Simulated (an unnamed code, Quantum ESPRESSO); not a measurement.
# Mode couplings of HfMo in the B2 ordering in a second program, part 2 of 7

Each step names its level of theory.

So far. Step 2 (Relaxation): The largest force is now zero by symmetry and the largest stress component 0.0077 GPa. Step 3 (Ground state with pw.x): With these potentials, mesh and smearing the cell is at -0.16 GPa. The relaxed cell has a = 3.324 Å (conventional setting).

The structure was built from a prototype and need not be the compound's stable phase.

## Step 4: Phonons and couplings with ph.x: Fermi–Dirac smearing of 0.1 eV

Level of this step: DFT PBE, scalar-relativistic, plane waves, GBRV ultrasoft pseudopotentials (Quantum ESPRESSO).

ph.x gives each mode's frequency and linewidth; λ of a mode follows from Gaussian double-delta sums over the k mesh, here at four widths.

Contents of ph.in:

```
phonons and couplings
&inputph
   prefix = 'x'
   outdir = './tmp'
   tr2_ph = 1.0d-15
   fildyn = 'x.dyn'
   fildvscf = 'dvscf'
   ldisp = .true.
   nq1 = 2
   nq2 = 2
   nq3 = 2
   electron_phonon = 'simple'
   el_ph_ngauss = 0
   el_ph_sigma = 0.00734986
   el_ph_nsigma = 4
   alpha_mix(1) = 0.5
   amass(1) = 178.49
   amass(2) = 95.95
/
```

Run with:

```
OMP_NUM_THREADS=1 mpirun -n 4 ph.x -nk 4 -in ph.in > ph.x.log
```

Log:

```text
[banner, memory and clock lines left out]
Program PHONON v.7.5

     ./tmp/x.save/

     IMPORTANT: XC functional enforced from input :
     Exchange-correlation= PBE
                           (   1   4   3   4   0   0   0)
     Any further DFT definition will be discarded
     Please, verify this is what you really want

     G-vector sticks info

     Check: negative core charge=   -0.000002

     negative rho (up, down):  1.144E-01 0.000E+00
     Reading collected, re-writing distributed wavefunctions in ./tmp/

     Dynamical matrices for ( 2, 2, 2)  uniform grid of q-points
     (   4 q-points):
       N         xq(1)         xq(2)         xq(3)
       1   0.000000000   0.000000000   0.000000000
       2   0.000000000   0.000000000  -0.500000000
       3   0.000000000  -0.500000000  -0.500000000
       4  -0.500000000  -0.500000000  -0.500000000

     Number and degeneracy of irreps per q-point
       N         xq(1)         xq(2)         xq(3)   N irreps
       1   0.000000000   0.000000000   0.000000000       2
        3   3
       2   0.000000000   0.000000000  -0.500000000       4
        1   2   1   2
       3   0.000000000  -0.500000000  -0.500000000       4
        1   1   2   2
       4  -0.500000000  -0.500000000  -0.500000000       2
        3   3

     Saving dvscf to file. Distribute only q points, not irreducible representations.

     Calculation of q =    0.0000000   0.0000000   0.0000000

     phonons and couplings

     bravais-lattice index     =            1
     lattice parameter (alat)  =       6.2814  a.u.
     unit-cell volume          =     247.8419 (a.u.)^3
     number of atoms/cell      =            2
     number of atomic types    =            2
     kinetic-energy cut-off    =      45.0000  Ry
     charge density cut-off    =     360.0000  Ry
     convergence threshold     =      1.0E-15
     beta                      =       0.5000
     number of iterations used =            4
     Exchange-correlation= PBE
                           (   1   4   3   4   0   0   0)

     celldm(1)=    6.28143  celldm(2)=    0.00000  celldm(3)=    0.00000
     celldm(4)=    0.00000  celldm(5)=    0.00000  celldm(6)=    0.00000

     crystal axes: (cart. coord. in units of alat)
               a(1) = (  1.0000  0.0000  0.0000 )
               a(2) = (  0.0000  1.0000  0.0000 )
               a(3) = (  0.0000  0.0000  1.0000 )

     reciprocal axes: (cart. coord. in units 2 pi/alat)
               b(1) = (  1.0000  0.0000  0.0000 )
               b(2) = (  0.0000  1.0000  0.0000 )
               b(3) = (  0.0000  0.0000  1.0000 )

     Atoms inside the unit cell:

     Cartesian axes

     site n.  atom      mass           positions (alat units)
        1  Hf    178.4900   tau(    1) = (    0.00000    0.00000    0.00000  )
        2  Mo     95.9500   tau(    2) = (    0.50000    0.50000    0.50000  )

     Computing dynamical matrix for
                    q = (   0.0000000   0.0000000   0.0000000 )

     49 Sym.Ops. (with q -> -q+G )

     G cutoff =  359.7984  (  28425 G-vectors)     FFT grid: ( 40, 40, 40)
     G cutoff =  179.8992  (  10059 G-vectors)  smooth grid: ( 27, 27, 27)

     number of k points=    20  Fermi-Dirac smearing, width (Ry)=  0.0073

     PseudoPot. # 1 for Hf read from file:
     ./pseudo/Hf.upf
     Pseudo is Ultrasoft + core correction, Zval = 12.0
     Using radial grid of  921 points,  8 beta functions with:
                l(1) =   0
                l(2) =   0
                l(3) =   0
                l(4) =   1
                l(5) =   1
                l(6) =   2
                l(7) =   2
                l(8) =   3
     Q(r) pseudized with  6 coefficients,  rinner =    1.200   1.200   1.200
                                                       1.200   1.200   1.200
                                                       1.200

     PseudoPot. # 2 for Mo read from file:
     ./pseudo/Mo.upf
     Pseudo is Ultrasoft + core correction, Zval = 14.0
     Using radial grid of  889 points,  6 beta functions with:
                l(1) =   0
                l(2) =   0
                l(3) =   1
                l(4) =   1
                l(5) =   2
                l(6) =   2
     Q(r) pseudized with  6 coefficients,  rinner =    1.000   1.000   1.000
                                                       1.000   1.000

     Mode symmetry, O_h (m-3m)  point group:

     Atomic displacements:
     There are    2 irreducible representations

     Representation     1      3 modes -  To be done

     Representation     2      3 modes -  To be done

     Alpha used in Ewald sum =   2.8000

     negative rho (up, down):  1.144E-01 0.000E+00

     Representation #   1 modes #   1   2   3

     Self-consistent Calculation

     Pert. #  1: Fermi energy shift (Ry) =     0.0000E+00     0.0000E+00
     Pert. #  2: Fermi energy shift (Ry) =     0.0000E+00     0.0000E+00
     Pert. #  3: Fermi energy shift (Ry) =     0.0000E+00     0.0000E+00

      thresh= 1.000E-02 alpha_mix =  0.500 |ddv_scf|^2 =  3.446E-06

     Pert. #  1: Fermi energy shift (Ry) =     0.0000E+00     0.0000E+00
     Pert. #  2: Fermi energy shift (Ry) =     0.0000E+00     0.0000E+00
     Pert. #  3: Fermi energy shift (Ry) =     0.0000E+00     0.0000E+00

      thresh= 1.856E-04 alpha_mix =  0.500 |ddv_scf|^2 =  7.296E-08

     Pert. #  1: Fermi energy shift (Ry) =     0.0000E+00     0.0000E+00
     Pert. #  2: Fermi energy shift (Ry) =     0.0000E+00     0.0000E+00
     Pert. #  3: Fermi energy shift (Ry) =     0.0000E+00     0.0000E+00

      thresh= 2.701E-05 alpha_mix =  0.500 |ddv_scf|^2 =  2.246E-09

     Pert. #  1: Fermi energy shift (Ry) =     0.0000E+00     0.0000E+00
     Pert. #  2: Fermi energy shift (Ry) =     0.0000E+00     0.0000E+00
     Pert. #  3: Fermi energy shift (Ry) =     0.0000E+00     0.0000E+00

      thresh= 4.739E-06 alpha_mix =  0.500 |ddv_scf|^2 =  1.034E-10

     Pert. #  1: Fermi energy shift (Ry) =     0.0000E+00     0.0000E+00
     Pert. #  2: Fermi energy shift (Ry) =     0.0000E+00     0.0000E+00
     Pert. #  3: Fermi energy shift (Ry) =     0.0000E+00     0.0000E+00

      thresh= 1.017E-06 alpha_mix =  0.500 |ddv_scf|^2 =  5.634E-13

     Pert. #  1: Fermi energy shift (Ry) =     0.0000E+00     0.0000E+00
[...]
thresh= 7.506E-08 alpha_mix =  0.500 |ddv_scf|^2 =  2.384E-14

[...]
thresh= 1.544E-08 alpha_mix =  0.500 |ddv_scf|^2 =  1.349E-15

[...]
thresh= 3.673E-09 alpha_mix =  0.500 |ddv_scf|^2 =  2.064E-17

     End of self-consistent calculation

     Convergence has been achieved

     Representation #   2 modes #   4   5   6

     Self-consistent Calculation

[...]
k =-0.3333-0.1667-1.0000 (  1263 PWs)   bands (ev):

[...]
k = 0.1667-0.5000-0.5000 (  1256 PWs)   bands (ev):

[...]
k =-0.3333-1.0000-1.0000 (  1246 PWs)   bands (ev):

[...]
k = 0.3333 0.3333 0.3333 (  1253 PWs)   bands (ev):

[...]
22.5482  22.5482  24.6942  27.4168  29.0827  29.0827  29.7985

          k =-0.1667-0.1667-0.1667 (  1274 PWs)   bands (ev):

[...]
20.9002  22.4098  22.4098  27.8715  28.3846  28.3846  33.7093

          k = 0.3333 0.3333-0.5000 (  1266 PWs)   bands (ev):

[...]
22.4957  23.6387  26.3027  26.3773  27.9843  28.0560  30.4699

          k =-0.1667-0.1667-1.0000 (  1269 PWs)   bands (ev):

[...]
21.1477  21.2350  24.1885  26.0474  27.8939  29.5888  32.6227

          k = 0.3333-0.5000-0.5000 (  1280 PWs)   bands (ev):

   -43.4264 -42.6107 -16.8273 -16.8273 -16.7720 -12.2872 -12.2872 -12.2337
    15.2882  15.8014  15.8739  15.8739  17.4691  17.4691  20.1525  20.3902
    23.1682  24.1185  26.2204  26.8587  27.3157  27.3157  30.5380

          k =-0.1667-1.0000-1.0000 (  1273 PWs)   bands (ev):

   -43.4690 -42.6208 -16.7419 -16.7002 -16.7002 -12.1113 -12.0312 -12.0312
    11.2736  14.2190  14.3396  17.7135  17.7135  18.0000  20.3380  21.3805
    22.2912  22.2912  23.6727  24.8983  28.7116  28.7116  32.7453

          k =-0.5000-0.5000-0.5000 (  1328 PWs)   bands (ev):

   -43.4236 -42.6082 -16.8106 -16.8106 -16.8106 -12.3044 -12.3044 -12.3044
    16.0159  16.0159  16.0159  16.8235  16.8235  16.8235  20.1781  20.1781
    24.1704  24.1704  25.6775  25.7358  28.4427  28.4427  28.4427

          k =-1.0000-1.0000-1.0000 (  1237 PWs)   bands (ev):

   -43.4764 -42.6182 -16.7094 -16.7094 -16.7094 -12.0258 -12.0258 -12.0258
    10.7031  13.9211  13.9211  17.7932  17.7932  17.7932  21.1424  21.1424
    24.1459  24.1459  24.1459  26.2517  26.2517  26.2517  34.3456

     the Fermi energy is    17.3974 ev

     Writing config to output data dir ./tmp/_ph0/x.q_4/x.save/ :
     XML data file

     phonons and couplings

     bravais-lattice index     =            1
     lattice parameter (alat)  =       6.2814  a.u.
     unit-cell volume          =     247.8419 (a.u.)^3
     number of atoms/cell      =            2
     number of atomic types    =            2
     kinetic-energy cut-off    =      45.0000  Ry
     charge density cut-off    =     360.0000  Ry
     convergence threshold     =      1.0E-15
     beta                      =       0.5000
     number of iterations used =            4
     Exchange-correlation= PBE
                           (   1   4   3   4   0   0   0)

     celldm(1)=    6.28143  celldm(2)=    0.00000  celldm(3)=    0.00000
     celldm(4)=    0.00000  celldm(5)=    0.00000  celldm(6)=    0.00000

     crystal axes: (cart. coord. in units of alat)
               a(1) = (  1.0000  0.0000  0.0000 )
               a(2) = (  0.0000  1.0000  0.0000 )
               a(3) = (  0.0000  0.0000  1.0000 )

     reciprocal axes: (cart. coord. in units 2 pi/alat)
               b(1) = (  1.0000  0.0000  0.0000 )
               b(2) = (  0.0000  1.0000  0.0000 )
               b(3) = (  0.0000  0.0000  1.0000 )

     Atoms inside the unit cell:

     Cartesian axes

     site n.  atom      mass           positions (alat units)
        1  Hf    178.4900   tau(    1) = (    0.00000    0.00000    0.00000  )
        2  Mo     95.9500   tau(    2) = (    0.50000    0.50000    0.50000  )

     Computing dynamical matrix for
                    q = (  -0.5000000  -0.5000000  -0.5000000 )

     49 Sym.Ops. (with q -> -q+G )

     G cutoff =  359.7984  (  28425 G-vectors)     FFT grid: ( 40, 40, 40)
     G cutoff =  179.8992  (  10059 G-vectors)  smooth grid: ( 27, 27, 27)

     number of k points=    40  Fermi-Dirac smearing, width (Ry)=  0.0073

     PseudoPot. # 1 for Hf read from file:
     ./pseudo/Hf.upf
     Pseudo is Ultrasoft + core correction, Zval = 12.0
     Using radial grid of  921 points,  8 beta functions with:
[...]
l(7) =   2
                l(8) =   3
     Q(r) pseudized with  6 coefficients,  rinner =    1.200   1.200   1.200
                                                       1.200   1.200   1.200
                                                       1.200

     PseudoPot. # 2 for Mo read from file:
     ./pseudo/Mo.upf
     Pseudo is Ultrasoft + core correction, Zval = 14.0
     Using radial grid of  889 points,  6 beta functions with:
                l(1) =   0
                l(2) =   0
                l(3) =   1
                l(4) =   1
                l(5) =   2
                l(6) =   2
     Q(r) pseudized with  6 coefficients,  rinner =    1.000   1.000   1.000
                                                       1.000   1.000

     Mode symmetry, O_h (m-3m)  point group:

     Atomic displacements:
     There are    2 irreducible representations

     Representation     1      3 modes -  To be done

     Representation     2      3 modes -  To be done

     Alpha used in Ewald sum =   2.8000

     negative rho (up, down):  1.144E-01 0.000E+00

     Representation #   1 modes #   1   2   3

     Self-consistent Calculation

[...]
End of self-consistent calculation

     Convergence has been achieved

     Representation #   2 modes #   4   5   6

     Self-consistent Calculation

      thresh= 1.000E-02 alpha_mix =  0.500 |ddv_scf|^2 =  4.927E-06

      thresh= 2.220E-04 alpha_mix =  0.500 |ddv_scf|^2 =  4.756E-07

      thresh= 6.896E-05 alpha_mix =  0.500 |ddv_scf|^2 =  7.276E-09

      thresh= 8.530E-06 alpha_mix =  0.500 |ddv_scf|^2 =  7.361E-11

      thresh= 8.579E-07 alpha_mix =  0.500 |ddv_scf|^2 =  1.115E-12

      thresh= 1.056E-07 alpha_mix =  0.500 |ddv_scf|^2 =  9.995E-14

      thresh= 3.161E-08 alpha_mix =  0.500 |ddv_scf|^2 =  3.066E-15

      thresh= 5.537E-09 alpha_mix =  0.500 |ddv_scf|^2 =  3.666E-17

     End of self-consistent calculation

     Convergence has been achieved

     Number of q in the star =    1
     List of q in the star:
          1  -0.500000000  -0.500000000  -0.500000000

     Diagonalizing the dynamical matrix

     q = (   -0.500000000  -0.500000000  -0.500000000 )

 **************************************************************************
     freq (    1) =       4.064266 [THz] =     135.569310 [cm-1]
     freq (    2) =       4.064266 [THz] =     135.569310 [cm-1]
     freq (    3) =       4.064266 [THz] =     135.569310 [cm-1]
     freq (    4) =       4.146539 [THz] =     138.313668 [cm-1]
     freq (    5) =       4.146539 [THz] =     138.313668 [cm-1]
     freq (    6) =       4.146539 [THz] =     138.313668 [cm-1]
 **************************************************************************

     Mode symmetry, O_h (m-3m)  point group:

     freq (   1-   3) =        135.6  [cm-1]   --> T_1u G_15  G_4-
     freq (   4-   6) =        138.3  [cm-1]   --> T_2g G_25' G_5+

     Gaussian Broadening:   0.007 Ry, ngauss=   0
     DOS = 21.293182 states/spin/Ry/Unit Cell at Ef= 17.383254 eV
     double delta at Ef =678.272404
[...]
Gaussian Broadening:   0.015 Ry, ngauss=   0
     DOS = 21.960243 states/spin/Ry/Unit Cell at Ef= 17.390280 eV
     double delta at Ef =**********
[...]
Gaussian Broadening:   0.022 Ry, ngauss=   0
     DOS = 21.345529 states/spin/Ry/Unit Cell at Ef= 17.404688 eV
     double delta at Ef =920.796279
[...]
lambda(    5)=  0.2661   gamma=   93.25 GHz
     lambda(    6)=  0.2661   gamma=   93.25 GHz

     Gaussian Broadening:   0.029 Ry, ngauss=   0
     DOS = 20.649340 states/spin/Ry/Unit Cell at Ef= 17.423235 eV
     double delta at Ef =827.383864
     lambda(    1)=  0.0598   gamma=   19.49 GHz
     lambda(    2)=  0.0598   gamma=   19.49 GHz
     lambda(    3)=  0.0598   gamma=   19.49 GHz
     lambda(    4)=  0.2834   gamma=   96.07 GHz
     lambda(    5)=  0.2834   gamma=   96.07 GHz
     lambda(    6)=  0.2834   gamma=   96.07 GHz
```

This step gave:

| Property | Result |
| --- | --- |
| highest frequency, solved or plainly interpolated | 175.4 cm⁻¹ |
| omega log against width | 12.7, 13.23, 13.48, 13.61 meV, at widths 0.1 to 0.4 eV |

As ph.x prints them, no sum rule imposed; at the zone centre the sum is no linewidth. Double-delta sums:

```csv
q1,q2,q3,star,mode,omega (meV),"lambda_q, sigma 0.1 eV","lambda_q, sigma 0.2 eV","lambda_q, sigma 0.3 eV","lambda_q, sigma 0.4 eV",half width at sigma 0.2 (meV)
0,0,0,1,1,1.001,0,0,0,0,4.14e-5
0,0,0,1,2,1.001,0,0,0,0,4.14e-5
0,0,0,1,3,1.001,0,0,0,0,4.14e-5
0,0,0,1,4,21.74,5.00e-4,0.057,0.0923,0.0948,0.1366
0,0,0,1,5,21.74,5.00e-4,0.057,0.0923,0.0948,0.1366
0,0,0,1,6,21.74,5.00e-4,0.057,0.0923,0.0948,0.1366
0,0,0.5,3,1,10.88,0.0875,0.1133,0.1295,0.1325,0.06799
0,0,0.5,3,2,10.88,0.0875,0.1133,0.1295,0.1325,0.06799
0,0,0.5,3,3,15.6,0.3149,0.2023,0.2049,0.2043,0.2496
0,0,0.5,3,4,15.6,0.3149,0.2023,0.2049,0.2043,0.2496
0,0,0.5,3,5,18.65,0.1531,0.191,0.1881,0.1791,0.3369
0,0,0.5,3,6,18.87,0.0011,0.0198,0.04,0.0485,0.03581
0,0.5,0.5,3,1,10.19,0.8254,0.7753,0.654,0.5644,0.4083
0,0.5,0.5,3,2,10.19,0.8254,0.7753,0.654,0.5644,0.4083
0,0.5,0.5,3,3,13.51,0.027,0.0886,0.0977,0.0979,0.08201
0,0.5,0.5,3,4,18.68,0.1461,0.2723,0.2506,0.2178,0.4821
0,0.5,0.5,3,5,18.68,0.1461,0.2723,0.2506,0.2178,0.4821
0,0.5,0.5,3,6,21.72,0.1155,0.1123,0.1018,0.0917,0.2687
0.5,0.5,0.5,1,1,16.81,0.0349,0.0458,0.0525,0.0598,0.06567
0.5,0.5,0.5,1,2,16.81,0.0349,0.0458,0.0525,0.0598,0.06567
0.5,0.5,0.5,1,3,16.81,0.0349,0.0458,0.0525,0.0598,0.06567
0.5,0.5,0.5,1,4,17.15,0.051,0.2049,0.2661,0.2834,0.3056
0.5,0.5,0.5,1,5,17.15,0.051,0.2049,0.2661,0.2834,0.3056
0.5,0.5,0.5,1,6,17.15,0.051,0.2049,0.2661,0.2834,0.3056
```

Mean over the q mesh without its centre; few wavevectors enter, so none of the widths can be taken as converged. The coupling constant λ, lambda by Gaussian width:

```
Gaussian width (eV)  coupling constant λ, lambda
              0.100                         1.34
              0.200                         1.45
              0.300                         1.38
              0.400                         1.28
```

λ runs from 1.34 at 0.1 eV to 1.28 at 0.4 eV.

[end of part 2 of 7]

[Logs are printed without paths, hosts, clocks, repeated set-up lines and the standing remarks that a program may print on its own settings, such as how far it seeks lower states.]

[Hosts, paths, dates, database ids (printed as entryN), source tags and the programs' standing remarks are cut or masked in the printed files.]
